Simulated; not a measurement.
# One crystal, many levels of theory: ZrSe2 (2H monolayer), part 2 of 2

Aim: the gap of ZrSe2 (2H monolayer) at several levels of theory on one structure, with the time that each takes.

Density functionals, hybrids and G0W0, plane waves, PAW. Known limits of the many-body steps: finite bands, screening cutoff and k mesh; no spin-orbit coupling in G0W0; screening cutoff under 40 eV in some runs; crude mesh.

So far. Step 5 (PBE0 on the 6×6×1 mesh): Over mesh and listed points the gap is 2.219 eV, from k = (0.100, 0.100, 0.000) to k = (0.400, 0.000, 0.000). The least direct gap found is 2.645 eV, at k = (0.167, 0.167, 0.000). On the 6×6×1 mesh alone the same run gives 2.330 eV, so that mesh misses an edge of PBE0: 2.330 − 2.219 = +0.111 eV. PBE0 against HSE06: 2.219 − 1.534 = +0.685 eV, with the same mesh, files and cutoff, and both edges at the same k points.

In doubt: masses and optical values from hybrid runs of this build are listed as unsure (step 7), which bears on the screening that GW takes from such a start.

## 7. G0W0@HSE06, 6×6×1 mesh, 320 empty bands, screening to 54 eV, PAW set soft_1 files

This step: G0W0 on HSE06, plane waves, PAW; PAW set soft_1.

input.yaml

```yaml
crystal:
  lattice:
    - [3.706453634, 0.0, 0.0]
    - [-1.853226817, 3.209883005, 0.0]
    - [0.0, 0.0, 29.9]
  atoms:
    - { symbol: Zr, position: [0.3333333333, 0.6666666667, 0.5] }
    - { symbol: Se, position: [0.6666666667, 0.3333333333, 0.5564375631] }
    - { symbol: Se, position: [0.6666666667, 0.3333333333, 0.4435624369] }
  periodic: [true, true, false]
kpoints:
  mp_grid: { grid: [6, 6, 1] }
hamiltonian:
  xc: hse06
  pseudopotentials: { kind: paw, paw: { folder: soft_1 } }
scf:
  occupations: { method: fixed }
gw:
  n_empty_bands: 320
  ecut_chi: 54.0
  qp_bands: [v2, c2]
  qp_kpoints: band_edges
  screening: { model: contour_deformation }
```

Started as:

```console
$ dft run input.yaml --threads 4 --pin off --max-ram 17510MiB --backend cpu --events-out ev --progress --plain --runs-dir out
```

Numbers of over 12 decimals in the logs are rounded to 6 here.

What it wrote:

```text
[...]
Crystal: 3 atoms, lattice volume = 355.729 Å³
Basis set: ecut = 420 eV, 6999 PW (Γ)
Bands: 27, of which v1, the nominal top of the filled ones, is band 22 counted from 1 (21 counted from 0)
Symmetry: 12 space group operations
[...]
k-points: 7 of 36 (time reversal used)
[...]
1    23     -4.5048    -9.3830    -4.2049   -14.1283  0.7481    -3.9541    -3.9645  root
     1    24     -2.6822   -10.7879    -3.6780   -15.1976  0.7706    -1.9347    -1.9505  root
[...]
6    21     -8.6129   -16.9634     2.1998   -14.6159  0.7276    -8.7615    -8.7606  root
     6    22     -7.6393   -17.6495     1.8804   -15.6760  0.7423    -7.7326    -7.7324  root
     6    23     -4.6239    -9.4942    -4.2163   -14.2698  0.7487    -4.0535    -4.0647  root
     6    24     -3.1102    -9.3229    -5.1816   -14.9489  0.7014    -2.6482    -2.6658  root
[key lines of the parts left out:]
Free energy (F): -15131.228711 eV
Fermi energy:    -7.044504 eV
```

The job ended after 5 min (4 threads of Arm Neoverse V2, shared host; peak memory 8.7 GiB).

Numbers from this step:

| Item | Value |
| --- | --- |
| bands summed | 342 |
| plane waves in the screening matrix | 311 |
| G0W0 gap over the corrected points | 2.269 eV |
| k of the valence top | 0.1667, 0.1667, 0 |
| k of the conduction bottom | 0, -0.5, 0 |
| starting gap on the mesh | 1.642 eV |
| Z at the valence top | 0.7579 |
| Z at the conduction bottom | 0.7662 |
| least direct G0W0 gap over the corrected points | 2.593 eV |

Over all 7 irreducible mesh points the G0W0 gap is 2.269 eV, from k = (0.167, 0.167, 0.000) to k = (0.000, -0.500, 0.000). The HSE06 gap of this run on the mesh is 1.642 eV. The two states that bound the G0W0 gap lie that far apart at the start, so the correction of the gap is 2.269 − 1.642 = +0.627 eV. G0W0@HSE06 against G0W0@PBE with 342 bands (a further run, in the table below): 2.269 − 1.854 = +0.415 eV, with the same mesh, files and cutoffs, and both edges at the same k points.

## 8. Gap and time by level

Each gap is the least one over the points named; times are wall times on shared hosts, not benchmarks. A G0W0 time includes the run's own self-consistent start. Runs with listed points see these and the mesh alone, so an edge that moves elsewhere is missed. Rows marked * are further runs, not shown as steps, whose inputs differ from the G0W0 step on the same start in the columns given; solver thresholds can differ too.

```
     level   mesh       files, cutoff  bands summed, screening                          points  gap (eV)            valence top       conduction bottom  least direct gap (eV)     time
       PBE  6×6×1  soft_1 PAW, 420 eV                        -                   mesh and path     0.796  (0.100, 0.100, 0.000)   (0.400, 0.000, 0.000)                  1.096    3.9 s
   PBE+SOC  9×9×1  soft_1 PAW, 420 eV                        -                   mesh and path     0.746  (0.111, 0.111, 0.000)   (0.400, 0.000, 0.000)                  1.027     34 s
     HSE06  6×6×1  soft_1 PAW, 420 eV                        -          mesh and listed points     1.534  (0.100, 0.100, 0.000)   (0.400, 0.000, 0.000)                  1.933     84 s
      PBE0  6×6×1  soft_1 PAW, 420 eV                        -          mesh and listed points     2.219  (0.100, 0.100, 0.000)   (0.400, 0.000, 0.000)                  2.645     83 s
 G0W0@PBE*  6×6×1  soft_1 PAW, 420 eV               135, 27 eV   all 7 irreducible mesh points     1.818                      Γ  (0.000, -0.500, 0.000)                  2.114     25 s
 G0W0@PBE*  6×6×1  soft_1 PAW, 420 eV               342, 54 eV   all 7 irreducible mesh points     1.854  (0.167, 0.167, 0.000)  (0.000, -0.500, 0.000)                  2.146    2 min
  G0W0@PBE  6×6×1  soft_1 PAW, 420 eV               711, 90 eV   all 7 irreducible mesh points     1.935  (0.167, 0.167, 0.000)  (0.000, -0.500, 0.000)                  2.230   11 min
 G0W0@PBE*  9×9×1  soft_1 PAW, 420 eV               342, 54 eV  all 12 irreducible mesh points     1.825  (0.111, 0.111, 0.000)   (0.000, 0.444, 0.000)                  2.185  7.1 min
 G0W0@PBE*  3×3×1  soft_1 PAW, 420 eV               342, 54 eV   all 3 irreducible mesh points     1.787                      Γ   (0.000, 0.333, 0.000)                  1.978     29 s
G0W0@HSE06  6×6×1  soft_1 PAW, 420 eV               342, 54 eV   all 7 irreducible mesh points     2.269  (0.167, 0.167, 0.000)  (0.000, -0.500, 0.000)                  2.593    5 min
```

## 9. Results

- PBE, over mesh and path: 0.796 eV
- PBE+SOC, over mesh and path: 0.746 eV
- HSE06, over mesh and listed points: 1.534 eV
- PBE0, over mesh and listed points: 2.219 eV
- G0W0@PBE (711 bands, 6×6×1), over all 7 irreducible mesh points: 1.935 eV
- G0W0@HSE06, over all 7 irreducible mesh points: 2.269 eV
- known limits: finite bands, screening cutoff and k mesh; no spin-orbit coupling in G0W0; screening cutoff under 40 eV in some runs; crude mesh

**Reading.** The rows run from 0.746 eV (PBE+SOC) to 2.269 eV (G0W0@HSE06). They differ in mesh, bands and screening cutoff of G0W0 and the points over which the gap was sought as well as in level, so only pairs that share these are like for like. HSE06 against PBE: 1.534 − 0.796 = +0.738 eV, with the same mesh, files and cutoff, and both edges at the same k points. PBE0 against HSE06: 2.219 − 1.534 = +0.685 eV, with the same mesh, files and cutoff, and both edges at the same k points. G0W0@HSE06 against G0W0@PBE with 342 bands: 2.269 − 1.854 = +0.415 eV, with the same mesh, files and cutoffs, and both edges at the same k points. G0W0@PBE (711 bands, 6×6×1) moves the gap of its own start on the mesh by 1.935 − 0.909 = +1.026 eV, with other states at the edges (they lie 0.921 eV apart at the start). Over mesh and path, PBE puts the valence top at k = (0.100, 0.100, 0.000) and conduction bottom at k = (0.400, 0.000, 0.000), where no G0W0 correction was computed. The G0W0 gap over the whole zone is therefore not known from this run; at its settings it can only be equal to or under the 1.935 eV found, and no correction is carried over from another point. For the start itself the gap is 0.796 eV over mesh and path and 0.909 eV on the mesh of the G0W0 run. G0W0@HSE06 moves the gap of its own start on the mesh by 2.269 − 1.642 = +0.627 eV, between the same two levels. Over mesh and listed points, HSE06 puts the valence top at k = (0.100, 0.100, 0.000) and conduction bottom at k = (0.400, 0.000, 0.000), where no G0W0 correction was computed. The G0W0 gap over the whole zone is therefore not known from this run; at its settings it can only be equal to or under the 2.269 eV found, and no correction is carried over from another point. For the start itself the gap is 1.534 eV over mesh and listed points and 1.642 eV on the mesh of the G0W0 run. What spin-orbit coupling does to the G0W0 levels was not computed, so no sum with the G0W0 gap is formed. For G0W0@PBE: from 135 bands and 27 eV to 711 bands and 90 eV the gap moves by 1.935 − 1.818 = +0.117 eV (rung by rung 1.818, 1.854, 1.935 eV); bands and screening cutoff rise together, so their parts are not told apart. The states that bound the gap change along the series, so no limit is drawn and it is not known. The other G0W0 rows are shown at one basis each (342 bands), so their distance from the limit is not known here. With the 9×9×1 mesh in place of the 6×6×1 mesh and all else as in the G0W0@PBE row with 342 bands, the gap differs by 1.825 − 1.854 = −0.029 eV, and that of the start by 0.824 − 0.909 = −0.085 eV; an edge lies at another k point, so this need not be the shift of one pair of states. With the 3×3×1 mesh in place of the 6×6×1 mesh and all else as in the G0W0@PBE row with 342 bands, the gap differs by 1.787 − 1.854 = −0.067 eV, and that of the start by 1.145 − 0.909 = +0.236 eV; an edge lies at another k point, so this need not be the shift of one pair of states. The G0W0 runs are scalar-relativistic. G0W0 is shown with one set of atomic data (soft_1 PAW), so the error from the files is not known here. A screening cutoff under 40 eV is crude: G0W0@PBE with 135 bands at 27 eV. The 3×3×1 mesh is crude for this cell: the images of its supercell lie only 11 Å apart. Failed or unusable runs of this series, left out of the table: G0W0@PBE (6×6×1 mesh, soft_1 PAW files, 420 eV, 1267 empty bands) reached its time limit after 25 min.

[Paths, hosts, dates, memory and timing lines, banners, echoed tables and standing remarks are left out of the program output.]

[Logs are printed without paths, hosts, clocks, repeated set-up lines and the standing remarks that a program may print on its own settings, such as how far it seeks lower states.]

[Runs of the session that timed out or met a known fault of the program may be left out.]

[Cells called generated may have been cut or substituted from an entry of the Crystallography Open Database or the Materials Project.]

[Hosts, paths, dates, database ids (printed as entryN), source tags and the programs' standing remarks are cut or masked in the printed files.]
